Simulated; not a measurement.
# Simulated STM of Mo(100)-p(2x2)-Pb, hollow site, part 3 of 4

Aim: Tersoff-Hamann images and vacuum spectra of Mo(100)-p(2x2)-Pb, hollow site.

Plane-wave DFT, PBE, built-in PAW (the session's first sound run).

So far, work function, upper face (eV): step 2 (relaxing the slab) 4.31; step 3 (images and spectra) 4.31.

### 4. Another functional: hamiltonian.xc = "r2scan"

This step: plane-wave DFT, r2SCAN, built-in PAW; Tersoff-Hamann images, but for the change named below.

The geometry is kept and the functional is r2SCAN; other changes against the main runs: but for the change named below files and cutoff 420 → 500.

Contents of input.yaml:

```yaml
crystal:
  lattice:
    - [6.3, 0.0, 0.0]
    - [0.0, 6.3, 0.0]
    - [0.0, 0.0, 25.3973197181]
  atoms:
    - { symbol: Mo, position: [0.0, 0.0, 0.3346809858] }
    - { symbol: Mo, position: [0.0, 0.5, 0.3346809858] }
    - { symbol: Mo, position: [0.5, 0.0, 0.3346809858] }
    - { symbol: Mo, position: [0.5, 0.5, 0.3346809858] }
    - { symbol: Mo, position: [0.25, 0.25, 0.3966954038] }
    - { symbol: Mo, position: [0.25, 0.75, 0.3966954038] }
    - { symbol: Mo, position: [0.75, 0.25, 0.3966954038] }
    - { symbol: Mo, position: [0.75, 0.75, 0.3966954038] }
    - { symbol: Mo, position: [0.001238068, 0.001238068, 0.4585310622] }
    - { symbol: Mo, position: [0.001238068, 0.498761932, 0.4585310622] }
    - { symbol: Mo, position: [0.498761932, 0.001238068, 0.4585310622] }
    - { symbol: Mo, position: [0.498761932, 0.498761932, 0.4585310622] }
    - { symbol: Mo, position: [0.25, 0.25, 0.5234056433] }
    - { symbol: Mo, position: [0.25, 0.75, 0.5216632882] }
    - { symbol: Mo, position: [0.75, 0.25, 0.5216632882] }
    - { symbol: Mo, position: [0.75, 0.75, 0.5174409813] }
    - { symbol: Mo, position: [-0.0216509881, -0.0216509881, 0.58000169] }
    - { symbol: Mo, position: [-0.0216509881, 0.5216509881, 0.58000169] }
    - { symbol: Mo, position: [0.5216509881, -0.0216509881, 0.58000169] }
    - { symbol: Mo, position: [0.5216509881, 0.5216509881, 0.58000169] }
    - { symbol: Pb, position: [0.25, 0.25, 0.6459223138] }
kpoints:
  mp_grid: { grid: [10, 10, 1] }
hamiltonian:
  xc: r2scan
scf:
  occupations: { method: fermi_dirac, width: 0.05 }
  convergence: { dr2_threshold: 1.0e-09 }
  n_extra_bands: 39
efield:
  axis: 3
  dipole_correction: true
  ramp_position: 0.97
  ramp_width: 0.06
output:
  band_densities: [{ e_range: [-0.7, 0] }, { e_range: [0, 0.7] }]
  write_potential: true
  write_density: true
  volumetric_format: npy
```

Launch:

```
dft run input.yaml --threads 4 --pin off --max-ram 12288MiB --backend cpu --events-out ev --progress --plain --runs-dir out
```

Numbers of over 12 decimals in the logs are rounded to 6 here.

The log of the run:

```text
[...]
Crystal: 21 atoms, lattice volume = 1008.020 Å³
Basis set: ecut = 500 eV, 25625 PW (Γ), exchange–correlation on 192×192×768 points (64 copies of the dense FFT grid, shifted against one another)
Bands: 186, of which v1, the nominal top of the filled ones, is band 147 counted from 1 (146 counted from 0)
Symmetry: 8 space group operations
[...]
k-points: 21 of 100
[...]
SCF iter   1: F=—  HF=-111256.448346 eV  |F-HF|=—  |Δ(HF+E_count)|=         —  Δρ=9.06e-3  dr2=3.26e0  dr2_τ=4.18e-1  ethr=1.77e-3  p=-0.027 e·Å  D=-4.94e-3 V/Å  ΔV_dip=0.13 eV  dr2_dipole=1.98e-1  V_vac-E_F(+/−)=4.08/3.96 eV  ⟨swp⟩=9.2  Hψ=20168  notcnv=0  defer=49
[...]
SCF iter  14: F=-111256.370790 eV  HF=-111256.370790 eV  |F-HF|=1.16e-10  |Δ(HF+E_count)|=   2.11e-9  Δρ=1.85e-7  dr2=8.38e-10  dr2_τ=7.88e-11  ethr=1.00e-12  p=-0.117 e·Å  D=-2.10e-2 V/Å  ΔV_dip=0.53 eV  dr2_dipole=1.12e-12  V_vac-E_F(+/−)=4.41/3.88 eV  ⟨swp⟩=10.9  Hψ=15657  notcnv=0
SCF 1 converged in 14 iterations: F = -111256.370790 eV  dr2 = 8.38e-10
[...]
SCF converged after 14 iterations
Free energy (F): -111256.370790 eV
[...]
Internal energy: -111256.211239 eV  (E = F + TS)
E sigma→0 (E₀):  -111256.291014 eV
Entropy (-TS):   -0.159551 eV (-7.598 meV/atom)
Fermi energy:    4.131056 eV
Dipole field:    D = -0.020992 V/Å  (p = -0.116938 e·Å, saw-weighted, corrected)
Work function:   Φ+ = 4.4109 eV   Φ− = 3.8778 eV
[...]
--- Band table (eV; the first three rows and the last of 21) ---
  k-point 0: bands = [... 143 lower, 4.0201, 4.0680, 4.0715, 4.0715, 4.1138, 4.3143, 4.5704, 4.5704, ... 35 higher]
  k-point 1: bands = [... 143 lower, 3.9487, 4.0122, 4.0568, 4.2355, 4.3069, 4.3845, 4.4030, 4.5677, ... 35 higher]
  k-point 2: bands = [... 143 lower, 4.0020, 4.0409, 4.1256, 4.1632, 4.2450, 4.3525, 4.5101, 4.5558, ... 35 higher]
  k-point 20: bands = [... 143 lower, 3.8018, 3.8399, 3.8438, 3.8438, 3.8511, 3.9652, 4.0235, 4.0235, ... 35 higher]
--- Band densities, each state counted as filled ---
  window                                       electrons  max residual (eV)  cut levels
  e_range: [-0.7, 0]                           13.900000             2.0e-6           0
  e_range: [0, 0.7]                            14.040000             4.7e-4           0
```

Wall time 7.4 min (4 threads of Arm Neoverse V1, shared host); peak memory 8.7 GiB.

Numbers from this step:

```yaml
energy_at_zero_smearing: -111256.2910 eV
work_function_upper_face: 4.411 eV
work_function_lower_face: 3.878 eV
dipole_along_the_normal: -0.1169 e·Å
decay_constant_at_minus_0p7_v: 1.210 Å⁻¹
decay_constant_at_plus_0p7_v: 1.144 Å⁻¹
step_between_the_vacuum_levels: 0.5331 eV
```

Tip height over the top atom over a1 and a2. Constant current at the density 5.401e-05 e/Å^3, sample bias -0.7 V.

Values in Å, 12 rows by 16 columns, each cell a mean:
```
2.79 2.87 2.94 2.98 2.99 2.98 2.92 2.85 2.75 2.68 2.61 2.57 2.56 2.58 2.63 2.70
2.64 2.67 2.71 2.73 2.73 2.72 2.69 2.66 2.62 2.60 2.58 2.57 2.57 2.57 2.58 2.60
2.56 2.56 2.56 2.56 2.56 2.56 2.56 2.56 2.56 2.56 2.57 2.57 2.57 2.57 2.56 2.56
2.59 2.60 2.61 2.62 2.62 2.62 2.61 2.60 2.58 2.58 2.57 2.57 2.57 2.57 2.57 2.58
2.71 2.76 2.82 2.85 2.86 2.85 2.80 2.75 2.68 2.63 2.59 2.57 2.56 2.57 2.60 2.64
2.88 2.97 3.06 3.10 3.12 3.10 3.03 2.95 2.83 2.73 2.63 2.58 2.56 2.59 2.67 2.76
3.04 3.15 3.25 3.30 3.32 3.29 3.22 3.13 2.98 2.84 2.68 2.59 2.56 2.61 2.74 2.88
3.16 3.28 3.38 3.43 3.44 3.42 3.34 3.25 3.09 2.93 2.73 2.60 2.56 2.63 2.81 2.97
3.21 3.33 3.43 3.48 3.50 3.47 3.40 3.30 3.13 2.97 2.75 2.61 2.55 2.64 2.84 3.01
3.19 3.31 3.41 3.46 3.48 3.45 3.38 3.28 3.12 2.96 2.74 2.60 2.55 2.63 2.83 3.00
3.11 3.22 3.33 3.37 3.39 3.36 3.29 3.20 3.04 2.89 2.71 2.59 2.56 2.62 2.78 2.93
2.97 3.07 3.17 3.21 3.22 3.20 3.13 3.05 2.91 2.79 2.65 2.58 2.56 2.60 2.70 2.82
```
Columns: a1 from 0 to 0.958; rows upwards: a2 from 0 to 0.958.

Tip height over the top atom over a1 and a2. Constant current at the density 6.724e-05 e/Å^3, sample bias +0.7 V.

Ten even steps from '0' (2.46 Å) to '9' (3.48 Å):
```
444555555544433332223333
333334443333333333333333
332222222223333333333333
222111111122233333333333
221100000112223333333332
221100000112223333333332
221100000112223333333332
222111111122233333333333
332222222223333333333333
333334443333333333333333
444555555544433332223333
455666666655443322222334
556677777665543322222334
567788888776543221112234
667889998876653211111235
678899999887653210001235
678999999987654210001245
678999999987654210001245
678999999987654210001245
678899999887653210001235
667889998876653211111235
567788888776543221112234
556677777665543322222334
455666666655443322222334
```
Columns: a1 from 0 to 0.958; rows upwards: a2 from 0 to 0.958.

The work function comes to 4.41 eV, +0.10 eV from the first level.

### 5. Another functional: hamiltonian.xc = "rpbe"

This step: plane-wave DFT, RPBE, built-in PAW; Tersoff-Hamann images, but for the change named below.

The geometry is kept and the functional is RPBE; other changes against the main runs: but for the change named below files.

Changes to input.yaml since step 4:

```diff
@@ -30,3 +30,3 @@
 hamiltonian:
-  xc: r2scan
+  xc: rpbe
 scf:
```

The log of the run:

```text
[...]
Crystal: 21 atoms, lattice volume = 1008.020 Å³
Basis set: ecut = 420 eV, 19737 PW (Γ)
Bands: 186, of which v1, the nominal top of the filled ones, is band 147 counted from 1 (146 counted from 0)
Symmetry: 8 space group operations
[...]
k-points: 21 of 100
[...]
SCF iter   1: F=—  HF=-111168.161725 eV  |F-HF|=—  |Δ(HF+E_count)|=         —  Δρ=8.43e-3  dr2=4.60e0  ethr=1.77e-3  p=-0.027 e·Å  D=-4.94e-3 V/Å  ΔV_dip=0.13 eV  dr2_dipole=6.80e-1  V_vac-E_F(+/−)=4.04/3.91 eV  ⟨swp⟩=9.5  Hψ=19653  notcnv=0  defer=50
[...]
SCF iter  14: F=-111167.998510 eV  HF=-111167.998510 eV  |F-HF|=4.37e-10  |Δ(HF+E_count)|=  7.28e-11  Δρ=5.26e-8  dr2=4.89e-11  ethr=1.00e-12  p=-0.086 e·Å  D=-1.55e-2 V/Å  ΔV_dip=0.39 eV  dr2_dipole=4.26e-13  V_vac-E_F(+/−)=4.18/3.78 eV  ⟨swp⟩=2.5  Hψ=6312  notcnv=0
SCF 1 converged in 14 iterations: F = -111167.998510 eV  dr2 = 4.89e-11
[...]
SCF converged after 14 iterations
Free energy (F): -111167.998510 eV
[...]
Internal energy: -111167.823220 eV  (E = F + TS)
E sigma→0 (E₀):  -111167.910865 eV
Entropy (-TS):   -0.175290 eV (-8.347 meV/atom)
Fermi energy:    4.285022 eV
Dipole field:    D = -0.015517 V/Å  (p = -0.086442 e·Å, saw-weighted, corrected)
Work function:   Φ+ = 4.1769 eV   Φ− = 3.7828 eV
[...]
--- Band table (eV; the first three rows and the last of 21) ---
  k-point 0: bands = [... 143 lower, 4.1426, 4.2338, 4.2358, 4.2358, 4.2391, 4.4618, 4.7319, 4.7319, ... 35 higher]
  k-point 1: bands = [... 143 lower, 4.1164, 4.1566, 4.2016, 4.3862, 4.4331, 4.5356, 4.5606, 4.7123, ... 35 higher]
  k-point 2: bands = [... 143 lower, 4.1640, 4.1838, 4.2775, 4.3203, 4.3647, 4.5054, 4.6257, 4.6665, ... 35 higher]
  k-point 20: bands = [... 143 lower, 3.9779, 3.9964, 3.9997, 3.9997, 4.0004, 4.1319, 4.1905, 4.1905, ... 35 higher]
--- Band densities, each state counted as filled ---
  window                                       electrons  max residual (eV)  cut levels
  e_range: [-0.7, 0]                           15.300000             2.8e-6           0
  e_range: [0, 0.7]                            14.720000             4.9e-4           0
```

Elapsed: 4.3 min, on 4 threads; peak memory 6 GiB.

Numbers from this step:

* energy at zero smearing: -111167.9109 eV
* work function, upper face: 4.177 eV
* work function, lower face: 3.783 eV
* dipole along the normal: -0.08644 e·Å
* decay constant at -0.7 V: 1.149 Å⁻¹
* decay constant at +0.7 V: 1.070 Å⁻¹
* step between the vacuum levels: 0.3941 eV

Tip height over the top atom over a1 and a2. Constant current at the density 7.499e-05 e/Å^3, sample bias -0.7 V.

Values in Å, 12 rows by 16 columns, each cell a mean:
```
2.83 2.92 3.01 3.05 3.06 3.04 2.98 2.87 2.77 2.65 2.57 2.52 2.52 2.56 2.64 2.74
2.64 2.70 2.75 2.77 2.78 2.76 2.73 2.67 2.62 2.56 2.53 2.52 2.51 2.53 2.56 2.60
2.53 2.54 2.55 2.55 2.55 2.55 2.55 2.54 2.53 2.52 2.51 2.51 2.51 2.51 2.52 2.52
2.54 2.55 2.57 2.58 2.58 2.57 2.56 2.55 2.53 2.52 2.52 2.51 2.51 2.51 2.52 2.53
2.67 2.73 2.78 2.82 2.82 2.80 2.76 2.70 2.64 2.58 2.54 2.52 2.51 2.53 2.57 2.62
2.86 2.96 3.04 3.09 3.10 3.07 3.01 2.90 2.80 2.67 2.58 2.52 2.52 2.56 2.66 2.76
3.04 3.15 3.25 3.30 3.31 3.28 3.22 3.09 2.96 2.78 2.64 2.54 2.53 2.61 2.76 2.92
3.16 3.29 3.39 3.44 3.45 3.42 3.35 3.22 3.08 2.87 2.69 2.55 2.53 2.65 2.85 3.03
3.22 3.35 3.45 3.51 3.52 3.48 3.41 3.28 3.14 2.92 2.72 2.55 2.54 2.67 2.90 3.08
3.21 3.34 3.44 3.49 3.50 3.47 3.40 3.27 3.12 2.91 2.71 2.55 2.54 2.67 2.89 3.07
3.12 3.25 3.35 3.40 3.41 3.38 3.31 3.18 3.04 2.84 2.67 2.54 2.53 2.64 2.82 2.99
2.97 3.09 3.18 3.23 3.24 3.21 3.15 3.03 2.90 2.74 2.61 2.53 2.52 2.59 2.72 2.86
```
Columns: a1 from 0 to 0.978; rows upwards: a2 from 0 to 0.978.

Tip height over the top atom over a1 and a2. Constant current at the density 9.841e-05 e/Å^3, sample bias +0.7 V.

Ten even steps from '_' (2.39 Å) to '@' (3.53 Å):
```
====++++********++++++==----::::::::::::----==
--====================------::::::::::::::----
--------------------------::::::::::::::::::--
::::::::::......::::::::::::::::::::::::::::::
::::....________......::::::::::::::::::::::::
::....____________....::::::::::::::::::::::::
::......________......::::::::::::::::::::::::
::::::............::::::::::::::::::::::::::::
::--------------------::::::::::::::::::::::::
----================--------::::::::::::::----
====++++++++++++++++====----::::::::::::------
==++******####******++++==--::::::::::::----==
++****####%%%%######**++==----::......::--==++
****##%%%%%%%%%%%%####**++==--::......::--==++
**##%%%%@@@@@@@@%%%%##**++==--....__..::--==++
**##%%@@@@@@@@@@@@%%##**++==--..______..--==**
**##%%@@@@@@@@@@@@%%%%##++==--..______..--==**
**##%%@@@@@@@@@@@@%%%%##++==--..______..--==**
**##%%@@@@@@@@@@@@%%##**++==--..______::--==**
**##%%%%@@@@@@@@%%%%##**++==--....__..::--==++
++**##%%%%%%%%%%%%##****++==--::......::--==++
++****############****++==----::....::::--====
==++++**************++====--::::::::::::----==
```
Columns: a1 from 0 to 0.978; rows upwards: a2 from 0 to 0.978.

The work function comes to 4.18 eV, -0.14 eV from the first level.

### 6. Varying the input

This step: plane-wave DFT, PBE, built-in PAW; Tersoff-Hamann images.

A run with a changed input: it repeats the earlier run that gave the images with kpoints.mp_grid.grid from [10, 10, 1] to [3, 3, 1]; its output block differs too.

Changes to input.yaml since step 5:

```diff
@@ -28,5 +28,5 @@
 kpoints:
-  mp_grid: { grid: [10, 10, 1] }
+  mp_grid: { grid: [3, 3, 1] }
 hamiltonian:
-  xc: rpbe
+  xc: pbe
 scf:
```

The log of the run:

```text
[...]
Crystal: 21 atoms, lattice volume = 1008.020 Å³
Basis set: ecut = 420 eV, 19737 PW (Γ)
Bands: 186, of which v1, the nominal top of the filled ones, is band 147 counted from 1 (146 counted from 0)
Symmetry: 8 space group operations
[...]
k-points: 3 of 9
[...]
SCF iter   1: F=—  HF=-111011.615511 eV  |F-HF|=—  |Δ(HF+E_count)|=         —  Δρ=7.59e-3  dr2=2.57e0  ethr=1.77e-3  p=-0.027 e·Å  D=-4.94e-3 V/Å  ΔV_dip=0.13 eV  dr2_dipole=5.72e-2  V_vac-E_F(+/−)=4.07/3.95 eV  ⟨swp⟩=9.3  Hψ=2849  notcnv=0  defer=15
[...]
SCF iter  12: F=-111011.474544 eV  HF=-111011.474544 eV  |F-HF|=8.88e-10  |Δ(HF+E_count)|=   4.22e-9  Δρ=2.11e-7  dr2=7.16e-10  ethr=1.00e-12  p=-0.075 e·Å  D=-1.35e-2 V/Å  ΔV_dip=0.34 eV  dr2_dipole=1.63e-11  V_vac-E_F(+/−)=4.30/3.95 eV  ⟨swp⟩=14.0  Hψ=2261  notcnv=0
SCF 1 converged in 12 iterations: F = -111011.474544 eV  dr2 = 7.16e-10
[...]
SCF converged after 12 iterations
Free energy (F): -111011.474544 eV
[...]
Internal energy: -111011.280829 eV  (E = F + TS)
E sigma→0 (E₀):  -111011.377686 eV
Entropy (-TS):   -0.193715 eV (-9.225 meV/atom)
Fermi energy:    4.175380 eV
Dipole field:    D = -0.013545 V/Å  (p = -0.075457 e·Å, saw-weighted, corrected)
Work function:   Φ+ = 4.2964 eV   Φ− = 3.9523 eV
[...]
--- Band table (eV) ---
  k-point 0: bands = [... 143 lower, 4.0065, 4.0520, 4.1027, 4.1083, 4.1083, 4.3151, 4.6047, 4.6047, ... 35 higher]
  k-point 1: bands = [... 143 lower, 3.9234, 3.9351, 4.1926, 4.2393, 4.3299, 4.3728, 4.3926, 4.5294, ... 35 higher]
  k-point 2: bands = [... 143 lower, 3.6819, 3.8425, 3.9192, 3.9455, 4.1515, 4.1923, 4.2573, 4.3375, ... 35 higher]
--- Band densities, each state counted as filled ---
  window                                       electrons  max residual (eV)  cut levels
  e_range: [-0.7, 0]                           13.777778             2.2e-6           0
  e_range: [0, 0.7]                            15.333333             2.9e-4           0
```

Wall time 32 s (4 threads); peak memory 2.5 GiB; 2.1 min of CPU time.

| quantity | this run | earlier run | difference |
| --- | --- | --- | --- |
| work function, upper face (eV) | 4.296 | 4.314 | -0.018 |
| work function, lower face (eV) | 3.952 | 3.963 | -0.011 |
| dipole along the normal (e·Å) | -0.07546 | -0.07697 | 0.0015 |
| decay constant at -0.7 V (Å⁻¹) | 1.174 | 1.175 | -5.5e-4 |
| corrugation at -0.7 V, setpoint from 3 Å (Å) | 1.086 | 1.008 | 0.078 |
| decay constant at +0.7 V (Å⁻¹) | 1.128 | 1.096 | 0.033 |
| corrugation at +0.7 V, setpoint from 3 Å (Å) | 0.9925 | 1.130 | -0.14 |

What moves beyond 0.01 in its unit (for the dipole 0.5 % and 5e-5 e·Å, for corrugations under 0.1 Å a tenth of their size): corrugation at +0.7 V, setpoint from 3 Å (-0.137 Å), corrugation at -0.7 V, setpoint from 3 Å (+0.0779 Å), dipole along the normal (+0.00151 e·Å), decay constant at +0.7 V (+0.0327 Å⁻¹) and work function, upper face (-0.0179 eV), among others.

The change shows in the results, which are not taken further.

(Continued in part 4 of 4.)

[Logs are printed without paths, hosts, clocks, repeated set-up lines and the standing remarks that a program may print on its own settings, such as how far it seeks lower states.]

[Hosts, paths, dates, database ids (printed as entryN), source tags and the programs' standing remarks are cut or masked in the printed files.]
